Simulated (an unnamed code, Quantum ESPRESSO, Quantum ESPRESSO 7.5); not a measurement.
## The work function of Be(0001), 4 layers, one monolayer of Ag on hcp sites, level by level

Aim: the work function of each face of Be(0001), 4 layers, one monolayer of Ag on hcp sites, and how it moves with functional, pseudopotentials and boundary condition.

Main program and level: Quantum ESPRESSO 7.5; plane-wave DFT, PBE, GBRV ultrasoft pseudopotentials (geometry and cross-check by the unnamed code with PAW datasets; geometry under PBE).

## 1. The structure

The cell holds 5 atoms: 4 Be and 1 Ag. Cell: a = 2.290 Å, b = 2.290 Å, c = 24.383 Å, α = 90.0°, β = 90.0°, γ = 60.0°. It derives from Be. Vacuum lies along c.

## 2. Relaxation with the unnamed code

A relaxation in the unnamed code fixes the structure of this slab for the runs on it.

input.yaml reads:

```yaml
crystal:
  lattice:
    - [2.29, 0.0, 0.0]
    - [1.145, 1.9831981747, 0.0]
    - [0.0, 0.0, 24.382645]
  atoms:
    - { symbol: Be, position: [0.6666666667, 0.6666666667, 0.3404060552] }
    - { symbol: Be, position: [0.0, 0.0, 0.4139917962] }
    - { symbol: Be, position: [0.6666666667, 0.6666666667, 0.4875775372] }
    - { symbol: Be, position: [0.0, 0.0, 0.5611632782] }
    - { symbol: Ag, position: [0.6666666667, 0.6666666667, 0.643802414] }
kpoints:
  mp_grid: { grid: [12, 12, 1] }
hamiltonian:
  xc: pbe
scf:
  occupations: { method: fermi_dirac, width: 0.1 }
  convergence: { dr2_threshold: 1.0e-08 }
efield:
  axis: 3
  dipole_correction: true
  ramp_position: 0.97
  ramp_width: 0.04
relax:
  f_tol: 0.01
  constraints: [{ sites: [0, 1] }]
output:
  write_potential: true
  write_density: true
  volumetric_format: npy
```

Launch:

```sh
dft run input.yaml --threads 2 --pin off --max-ram 4096MiB --backend cpu --events-out ev --progress --plain --runs-dir out
```

Numbers of over 12 decimals in the logs are rounded to 6 here.

What it wrote:

```text
Engine: dft, aarch64-unknown-linux-gnu
Pseudopotentials: kind: paw
Pseudopotential: Be, paw, valence charge 2, recommended cutoff 420 eV (normal), Be.paw
Pseudopotential: Ag, paw, valence charge 19, recommended cutoff 420 eV (normal), Ag.paw
Functional definition: PBE
  parameter kappa = 0.804
  parameter beta = 0.066725
  exchange = pbe_x(kappa = kappa, mu = beta*pi^2/3)
  correlation = pbe_c(beta = beta)
Crystal: 5 atoms, lattice volume = 110.734 Å³
Basis set: ecut = 420 eV, 2145 PW (Γ), exchange–correlation on 32×32×360 points (8 copies of the dense FFT grid, shifted against one another)
Bands: 19, of which v1, the nominal top of the filled ones, is band 14 counted from 1 (13 counted from 0)
Symmetry: 6 space group operations
Space group: P3m1 (ITA 156), of the structure as read, at distance tolerance 4.8e-5 Å
k-points: 19 of 144 (time reversal used)
Non-local potential: Be, projectors of the file, l = 0: 2, l = 1: 2, l = 2: 1
Non-local potential: Ag, projectors of the file, l = 0: 3, l = 1: 2, l = 2: 2, l = 3: 1
PAW form: soft (Blöchl's): semilocal exchange-correlation on the pseudo side does not see the compensation charge
PAW one-centre angular grid: Be, 110 points (default); XC on 64 Gauss nodes
PAW one-centre angular grid: Ag, 590 points (default); XC on 64 Gauss nodes
Initial density: superposition of atomic densities (neutral atoms: chi_scale 0, normalization atom), corrected by the library's trained network
Initial wavefunctions: pseudopotential atomic-orbital guess
Functional: x = pbe(κ = 0.804, μ = 0.219515), c = pbe(β = 0.066725)
SCF iter   1: F=—  HF=-7957.663549 eV  |F-HF|=—  |Δ(HF+E_count)|=         —  Δρ=7.79e-3  dr2=3.28e0  ethr=1.77e-3  p=-0.018 e·Å  D=-2.94e-2 V/Å  ΔV_dip=0.72 eV  dr2_dipole=1.86e0  V_vac-E_F(+/−)=5.72/5.00 eV  ⟨swp⟩=10.9  Hψ=2892  notcnv=0
efield: sawtooth ramp at fractional position 0.9700 (set: `efield.ramp_position`, or a place that a band, a saddle search or an elastic batch's reference lends), width 0.0400; the density the first Hamiltonian is built on has a dipole p = -0.018 e·Å; the dipole correction subtracts the counter field D = -2.94e-2 V/Å, which shifts the + side's vacuum level by +0.72 eV against the − side's; the planar-averaged density in the ramp window peaks in size at 7.6e-6 e/Å³
preconditioner: auto → LDOS  [metal: Δε(μ)=0.230 eV  Ē_g=9.726 eV  σ=0.100 eV  W_gap=0.42  n_scr=16 (ndim 8)  ℏωp=15.4 eV  f_vac=0.533  D(μ)=0.61/eV (n_scr^D=6)  β→1.0]
SCF iter   2: F=—  HF=-7957.614311 eV  |F-HF|=—  |Δ(HF+E_count)|=   4.92e-2  Δρ=8.10e-3  dr2=2.96e0  ethr=1.77e-3  p=0.043 e·Å  D=7.10e-2 V/Å  ΔV_dip=-1.73 eV  dr2_dipole=1.59e0  V_vac-E_F(+/−)=3.93/5.66 eV  ⟨swp⟩=3.2  Hψ=742  notcnv=0  defer=3
SCF iter   3: F=—  HF=-7957.531467 eV  |F-HF|=—  |Δ(HF+E_count)|=   8.28e-2  Δρ=1.25e-3  dr2=2.92e-3  ethr=1.77e-3  p=0.019 e·Å  D=3.09e-2 V/Å  ΔV_dip=-0.75 eV  dr2_dipole=2.40e-6  V_vac-E_F(+/−)=4.64/5.40 eV  ⟨swp⟩=1.7  Hψ=547  notcnv=0  defer=4
SCF iter   4: F=—  HF=-7957.531924 eV  |F-HF|=—  |Δ(HF+E_count)|=   4.57e-4  Δρ=7.82e-4  dr2=2.22e-3  ethr=1.08e-5  p=0.020 e·Å  D=3.24e-2 V/Å  ΔV_dip=-0.79 eV  dr2_dipole=3.52e-4  V_vac-E_F(+/−)=4.56/5.35 eV  ⟨swp⟩=3.2  Hψ=774  notcnv=0  defer=6
SCF iter   5: F=—  HF=-7957.531638 eV  |F-HF|=—  |Δ(HF+E_count)|=   2.86e-4  Δρ=3.37e-4  dr2=6.87e-4  ethr=8.20e-6  p=0.020 e·Å  D=3.35e-2 V/Å  ΔV_dip=-0.82 eV  dr2_dipole=2.71e-4  V_vac-E_F(+/−)=4.53/5.35 eV  ⟨swp⟩=2.1  Hψ=524  notcnv=0  defer=6
SCF iter   6: F=—  HF=-7957.531582 eV  |F-HF|=—  |Δ(HF+E_count)|=   5.58e-5  Δρ=1.08e-4  dr2=2.19e-4  ethr=2.54e-6  p=0.021 e·Å  D=3.51e-2 V/Å  ΔV_dip=-0.86 eV  dr2_dipole=1.05e-4  V_vac-E_F(+/−)=4.49/5.34 eV  ⟨swp⟩=1.9  Hψ=499  notcnv=0  defer=6
SCF iter   7: F=—  HF=-7957.531604 eV  |F-HF|=—  |Δ(HF+E_count)|=   2.17e-5  Δρ=4.73e-5  dr2=1.19e-5  ethr=8.10e-7  p=0.021 e·Å  D=3.51e-2 V/Å  ΔV_dip=-0.85 eV  dr2_dipole=2.65e-6  V_vac-E_F(+/−)=4.48/5.34 eV  ⟨swp⟩=1.3  Hψ=375  notcnv=0  defer=6
SCF iter   8: F=—  HF=-7957.531611 eV  |F-HF|=—  |Δ(HF+E_count)|=   7.10e-6  Δρ=2.89e-5  dr2=1.66e-6  ethr=4.42e-8  p=0.021 e·Å  D=3.51e-2 V/Å  ΔV_dip=-0.86 eV  dr2_dipole=8.24e-8  V_vac-E_F(+/−)=4.48/5.34 eV  ⟨swp⟩=2.1  Hψ=516  notcnv=0  defer=6
SCF iter   9: F=—  HF=-7957.531604 eV  |F-HF|=—  |Δ(HF+E_count)|=   6.45e-6  Δρ=3.80e-6  dr2=2.89e-7  ethr=6.15e-9  p=0.022 e·Å  D=3.52e-2 V/Å  ΔV_dip=-0.86 eV  dr2_dipole=1.58e-7  V_vac-E_F(+/−)=4.48/5.34 eV  ⟨swp⟩=2.2  Hψ=547  notcnv=0  defer=6
SCF iter  10: F=—  HF=-7957.531604 eV  |F-HF|=—  |Δ(HF+E_count)|=   7.56e-9  Δρ=2.85e-6  dr2=4.27e-8  ethr=1.07e-9  p=0.022 e·Å  D=3.52e-2 V/Å  ΔV_dip=-0.86 eV  dr2_dipole=9.49e-9  V_vac-E_F(+/−)=4.48/5.34 eV  ⟨swp⟩=2.4  Hψ=528  notcnv=0  defer=6
SCF iter  11: F=-7957.531604 eV  HF=-7957.531604 eV  |F-HF|=2.11e-10  |Δ(HF+E_count)|=   3.62e-9  Δρ=5.59e-7  dr2=7.21e-10  ethr=3.70e-11  p=0.022 e·Å  D=3.52e-2 V/Å  ΔV_dip=-0.86 eV  dr2_dipole=7.81e-12  V_vac-E_F(+/−)=4.48/5.34 eV  ⟨swp⟩=9.7  Hψ=2340  notcnv=0
SCF 1 converged in 11 iterations: F = -7957.531604 eV  dr2 = 7.21e-10
  greatest PAW one-centre occupation: 1.000 electrons in one spin orbital (limit 2), on the Ag atom at site 4 (counted from 0), in its partial waves of l = 0
relax step   1: F+E_penalty+E_count = -7957.53160433 eV  Δ(F+E_penalty+E_count) = +0.000e0 eV  max|allowed force component| = 1.580e0 eV/Å  Δτ_max = 0.0000 Å  (11 SCF iters, accepted)
Initial density: handed on by an earlier stage of this run
Initial wavefunctions: those handed on with the density
iter 1 solved again at ethr=2.26e-4 eV; its pass at ethr=3.10e-3 eV (dr2=6.10e-2 eV) is discarded
SCF iter   1: F=—  HF=-7957.748603 eV  |F-HF|=—  |Δ(HF+E_count)|=         —  Δρ=7.16e-3  dr2=6.28e-2  ethr=2.26e-4  p=0.022 e·Å  D=3.52e-2 V/Å  ΔV_dip=-0.86 eV  dr2_dipole=1.09e-2  V_vac-E_F(+/−)=4.53/5.39 eV  ⟨swp⟩=1.6  Hψ=2275  notcnv=0  defer=2
efield: sawtooth ramp at fractional position 0.9700 (set: `efield.ramp_position`, or a place that a band, a saddle search or an elastic batch's reference lends), width 0.0400; the density the first Hamiltonian is built on has a dipole p = 0.022 e·Å; the dipole correction subtracts the counter field D = 3.52e-2 V/Å, which shifts the + side's vacuum level by -0.86 eV against the − side's; the planar-averaged density in the ramp window peaks in size at 9.4e-7 e/Å³
preconditioner: auto → LDOS  [metal: Δε(μ)=0.155 eV  Ē_g=9.857 eV  σ=0.100 eV  W_gap=0.33  n_scr=16 (ndim 8)  ℏωp=15.4 eV  f_vac=0.528  D(μ)=1.47/eV (n_scr^D=12)  β→1.0]
[...]
SCF iter   4: F=—  HF=-7957.816799 eV  |F-HF|=—  |Δ(HF+E_count)|=   4.26e-4  Δρ=2.28e-4  dr2=8.12e-5  ethr=2.26e-5  p=0.018 e·Å  D=2.94e-2 V/Å  ΔV_dip=-0.72 eV  dr2_dipole=1.31e-5  V_vac-E_F(+/−)=4.66/5.38 eV  ⟨swp⟩=2.1  Hψ=492  notcnv=0  defer=7
SCF iter   5: F=—  HF=-7957.816838 eV  |F-HF|=—  |Δ(HF+E_count)|=   3.85e-5  Δρ=1.01e-4  dr2=2.06e-5  ethr=3.01e-7  p=0.018 e·Å  D=2.90e-2 V/Å  ΔV_dip=-0.71 eV  dr2_dipole=5.24e-6  V_vac-E_F(+/−)=4.67/5.38 eV  ⟨swp⟩=3.1  Hψ=747  notcnv=0  defer=7
SCF iter   6: F=—  HF=-7957.816827 eV  |F-HF|=—  |Δ(HF+E_count)|=   1.12e-5  Δρ=3.67e-5  dr2=1.70e-6  ethr=7.65e-8  p=0.018 e·Å  D=2.89e-2 V/Å  ΔV_dip=-0.70 eV  dr2_dipole=1.11e-7  V_vac-E_F(+/−)=4.67/5.38 eV  ⟨swp⟩=2.7  Hψ=636  notcnv=0  defer=7
SCF iter   7: F=—  HF=-7957.816837 eV  |F-HF|=—  |Δ(HF+E_count)|=   1.00e-5  Δρ=5.69e-6  dr2=8.02e-8  ethr=6.31e-9  p=0.018 e·Å  D=2.88e-2 V/Å  ΔV_dip=-0.70 eV  dr2_dipole=7.20e-9  V_vac-E_F(+/−)=4.68/5.38 eV  ⟨swp⟩=2.8  Hψ=672  notcnv=0  defer=5
SCF iter   8: F=-7957.816837 eV  HF=-7957.816837 eV  |F-HF|=6.44e-9  |Δ(HF+E_count)|=   9.79e-9  Δρ=1.46e-6  dr2=7.39e-9  ethr=3.70e-11  p=0.018 e·Å  D=2.88e-2 V/Å  ΔV_dip=-0.70 eV  dr2_dipole=2.53e-11  V_vac-E_F(+/−)=4.68/5.38 eV  ⟨swp⟩=10.3  Hψ=2474  notcnv=0
SCF 3 converged in 8 iterations: F = -7957.816837 eV  dr2 = 7.39e-9
relax step   3: F+E_penalty+E_count = -7957.81683683 eV  Δ(F+E_penalty+E_count) = -7.773e-2 eV  max|allowed force component| = 2.592e-1 eV/Å  Δτ_max = 0.1908 Å  (8 SCF iters, accepted)
[...]
relax step   4: F+E_penalty+E_count = -7957.84095462 eV  Δ(F+E_penalty+E_count) = -2.412e-2 eV  max|allowed force component| = 3.997e-2 eV/Å  Δτ_max = 0.2000 Å  (8 SCF iters, accepted)
SCF iter   1: F=—  HF=-7957.842196 eV  |F-HF|=—  |Δ(HF+E_count)|=         —  Δρ=1.50e-3  dr2=2.99e-3  ethr=1.58e-4  p=0.017 e·Å  D=2.84e-2 V/Å  ΔV_dip=-0.69 eV  dr2_dipole=1.23e-6  V_vac-E_F(+/−)=4.71/5.41 eV  ⟨swp⟩=4.6  Hψ=1300  notcnv=0  defer=8
efield: sawtooth ramp at fractional position 0.9700 (set: `efield.ramp_position`, or a place that a band, a saddle search or an elastic batch's reference lends), width 0.0400; the density the first Hamiltonian is built on has a dipole p = 0.017 e·Å; the dipole correction subtracts the counter field D = 2.84e-2 V/Å, which shifts the + side's vacuum level by -0.69 eV against the − side's; the planar-averaged density in the ramp window peaks in size at 1.2e-6 e/Å³
preconditioner: auto → LDOS  [insulator: Δε(μ)=0.427 eV  Ē_g=9.504 eV  σ=0.100 eV  W_gap=0.65  n_scr=16 (ndim 8)  ℏωp=15.4 eV  f_vac=0.511  D(μ)=1.29/eV (n_scr^D=10)  ε∞_Penn≈3.6  β→1.0]
SCF iter   2: F=—  HF=-7957.843338 eV  |F-HF|=—  |Δ(HF+E_count)|=   1.14e-3  Δρ=1.53e-3  dr2=7.43e-3  ethr=1.11e-5  p=0.019 e·Å  D=3.04e-2 V/Å  ΔV_dip=-0.74 eV  dr2_dipole=1.47e-4  V_vac-E_F(+/−)=4.67/5.41 eV  ⟨swp⟩=3.1  Hψ=891  notcnv=0  defer=8
SCF iter   3: F=—  HF=-7957.841696 eV  |F-HF|=—  |Δ(HF+E_count)|=   1.64e-3  Δρ=2.08e-4  dr2=4.58e-4  ethr=1.11e-5  p=0.018 e·Å  D=2.87e-2 V/Å  ΔV_dip=-0.70 eV  dr2_dipole=1.70e-4  V_vac-E_F(+/−)=4.71/5.41 eV  ⟨swp⟩=2.4  Hψ=611  notcnv=0  defer=8
SCF iter   4: F=—  HF=-7957.841671 eV  |F-HF|=—  |Δ(HF+E_count)|=   2.51e-5  Δρ=4.50e-5  dr2=2.27e-5  ethr=1.70e-6  p=0.018 e·Å  D=2.87e-2 V/Å  ΔV_dip=-0.70 eV  dr2_dipole=9.98e-6  V_vac-E_F(+/−)=4.71/5.41 eV  ⟨swp⟩=2.0  Hψ=481  notcnv=0  defer=8
SCF iter   5: F=—  HF=-7957.841698 eV  |F-HF|=—  |Δ(HF+E_count)|=   2.70e-5  Δρ=5.74e-5  dr2=3.46e-6  ethr=8.40e-8  p=0.018 e·Å  D=2.87e-2 V/Å  ΔV_dip=-0.70 eV  dr2_dipole=1.99e-7  V_vac-E_F(+/−)=4.71/5.41 eV  ⟨swp⟩=2.2  Hψ=538  notcnv=0  defer=8
SCF iter   6: F=—  HF=-7957.841698 eV  |F-HF|=—  |Δ(HF+E_count)|=   1.13e-7  Δρ=5.90e-6  dr2=6.91e-8  ethr=1.28e-8  p=0.018 e·Å  D=2.87e-2 V/Å  ΔV_dip=-0.70 eV  dr2_dipole=1.22e-8  V_vac-E_F(+/−)=4.71/5.41 eV  ⟨swp⟩=2.6  Hψ=638  notcnv=0  defer=8
SCF iter   7: F=-7957.841698 eV  HF=-7957.841698 eV  |F-HF|=2.25e-9  |Δ(HF+E_count)|=   2.39e-8  Δρ=1.65e-6  dr2=7.70e-9  ethr=3.70e-11  p=0.018 e·Å  D=2.87e-2 V/Å  ΔV_dip=-0.70 eV  dr2_dipole=2.83e-9  V_vac-E_F(+/−)=4.71/5.41 eV  ⟨swp⟩=10.4  Hψ=2500  notcnv=0
SCF 5 converged in 7 iterations: F = -7957.841698 eV  dr2 = 7.70e-9
relax step   5: F+E_penalty+E_count = -7957.84169788 eV  Δ(F+E_penalty+E_count) = -7.433e-4 eV  max|allowed force component| = 4.407e-3 eV/Å  Δτ_max = 0.0421 Å  (7 SCF iters, accepted)
NSCF: frozen V_eff on 19 k-points
the band table was solved once a step of the walk had ended and its energy, with any forces and stress, was formed, with the checks that follow a solve (2830 applications of the Hamiltonian). They found nothing against the state; the energy, forces and stress were not computed again (output.eigenvalues in the input reference)
WARN: The input density's exchange-correlation potential varies sharply where the density is thin. Do not read a vacuum level from v_tot or v_xc, or from such a field of the output density. On a cell that repeats whose density bears no net charge and no dipole along the vacuum's axis use v_es (v_loc + v_h of the components); under efield.dipole_correction with no amplitude use v_es + v_field, which holds any external [...]
SCF converged after 7 iterations
Free energy (F): -7957.841698 eV
Harris-Foulkes:  -7957.841698 eV  (|F-HF|=2.25e-9)
Internal energy: -7957.799618 eV  (E = F + TS)
E sigma→0 (E₀):  -7957.820658 eV
Entropy (-TS):   -0.042080 eV (-8.416 meV/atom)
Fermi energy:    2.065584 eV
Dipole field:    D = 0.028562 V/Å  (p = 0.017479 e·Å, saw-weighted, corrected)
Work function:   Φ+ = 4.7075 eV   Φ− = 5.4039 eV
Levels:          The Fermi level and band energies are counted from a zero that moves with the ramp; work functions are not
--- Per-component energies (eV) ---
  E_band       = -564.355888
  E_kinetic    = 618.298100
  E_local      = -30401.047301  (includes V_loc(G=0)·N_el)
  E_nonlocal   = 98.143326
  E_hartree    = 14930.986267
  E_xc         = -265.764466
  E_vxc        = -320.692867  (∫ρ·V_xc dr)
  E_paw        = -4141.363520  (= ΣΔE_a)
  E_vpaw       = -418.863718  (= ΣTr[D̂ρ^β])
  E_aug_tail   = 0.000315  (compensation charges beyond the density's cutoff)
  E_efield     = 0.000250  (sawtooth field / dipole correction)
  E_vefield    = -2.146414  (∫n·V_field dr)
  E_ewald      = 11202.947411
  E_smearing   = -0.042080  (= −TS)
  E_closure    = -0.000000  (closes the sum)
  Σ components = -7957.841698   (vs F -7957.841698, Δ=0.00e0)
--- Forces (eV/Å), atoms counted from 1 ---
  atom   1  Be    -0.00000000    -0.00000000    -0.13445689
  atom   2  Be    -0.00000000     0.00000000     0.12970059
  atom   3  Be    -0.00000000    -0.00000000     0.00418242
  atom   4  Be    -0.00000000     0.00000000    -0.00381628
  atom   5  Ag    -0.00000000     0.00000000     0.00440667
  max |Σ_I F_I| component: 1.65e-5 eV/Å
--- Band table (eV; the first three rows and the last of 19) ---
  k-point 0: bands = [... 10 lower, -3.6699, -1.0046, -1.0046, -0.9739, -0.1553, 4.1161, 6.3950, 6.7550, ... 1 higher]
  k-point 1: bands = [... 10 lower, -3.4708, -1.9206, -1.0741, -0.4656, 0.3135, 4.4413, 6.6098, 7.0332, ... 1 higher]
  k-point 2: bands = [... 10 lower, -3.0333, -2.8203, -1.2606, 0.1573, 1.2208, 5.2409, 7.2077, 7.8501, ... 1 higher]
  k-point 18: bands = [... 10 lower, 1.6216, 1.7196, 2.4182, 2.4243, 2.9201, 4.7519, 7.5877, 8.5765, ... 1 higher]
--- Relaxed structure (5 steps of the walk, 5 accepted, 0 SCFs on fresh bases) ---
  F+E_penalty+E_count = -7957.84169788 eV   max|allowed force component| = 4.407e-3 eV/Å
  atoms:
    - { symbol: Be, position: [0.666667, 0.666667, 0.3404060552] }
    - { symbol: Be, position: [-2.22044604937956e-17, -2.2204460493795597e-17, 0.4139917962] }
    - { symbol: Be, position: [0.666667, 0.666667, 0.487272] }
    - { symbol: Be, position: [-2.2301004374360333e-17, -2.2204460493795594e-17, 0.561093] }
    - { symbol: Ag, position: [0.666667, 0.666667, 0.668803] }
```

It took 23 s on 2 threads of Arm Neoverse N1, shared host; peak memory 0.34 GiB.

Relaxation path:

```
step  energy less that of the first step (eV)  largest force component (eV/Å)
   1                                   0.0000                          1.5797
   2                                  -0.2075                          0.6357
   3                                  -0.2852                          0.2592
   4                                  -0.3094                          0.0400
   5                                  -0.3101                          0.0044
```

The atoms that moved most (Å):

```
atom     dx     dy      dz  length
 Ag5  0.000  0.000   0.610   0.610
 Be3  0.000  0.000  -0.007   0.007
```

Final coordinates:

```cif
data_structure
_symmetry_space_group_name_H-M 'P 1'
_symmetry_Int_Tables_number 1
_cell_length_a 2.2900
_cell_length_b 2.2900
_cell_length_c 24.3826
_cell_angle_alpha 90.000
_cell_angle_beta 90.000
_cell_angle_gamma 60.000
_cell_volume 110.73
loop_
_atom_site_label
_atom_site_type_symbol
_atom_site_fract_x
_atom_site_fract_y
_atom_site_fract_z
_atom_site_occupancy
Be1 Be 0.66667 0.66667 0.34041 1
Be2 Be 0.00000 0.00000 0.41399 1
Be3 Be 0.66667 0.66667 0.48727 1
Be4 Be 0.00000 0.00000 0.56109 1
Ag5 Ag 0.66667 0.66667 0.66880 1
```

The relaxation lowers the energy by 62 meV an atom. Held were the atoms numbered 1 and 2; the forces quoted are those on the free ones.

Read from the output:

| Property | Result |
| --- | --- |
| free energy | -7957.8417 eV |
| energy at zero smearing | -7957.8207 eV |
| smearing term TS | 0.04208 eV |
| Fermi energy | 2.066 eV |
| symmetry operations | 6 |
| work function of the upper face | 4.707 eV |
| work function of the lower face | 5.404 eV |
| dipole along the normal | 0.01748 e·Å |

(Part 1 of 6 ends here.)

[Logs are printed without paths, hosts, clocks, repeated set-up lines and the standing remarks that a program may print on its own settings, such as how far it seeks lower states.]

[Hosts, paths, dates, database ids (printed as entryN), source tags and the programs' standing remarks are cut or masked in the printed files.]

[Maps of the electrostatic potential energy from the unnamed code leave out the sawtooth potential of an applied field or a dipole correction, so their vacuum need not be flat; planar profiles and work functions include it.]
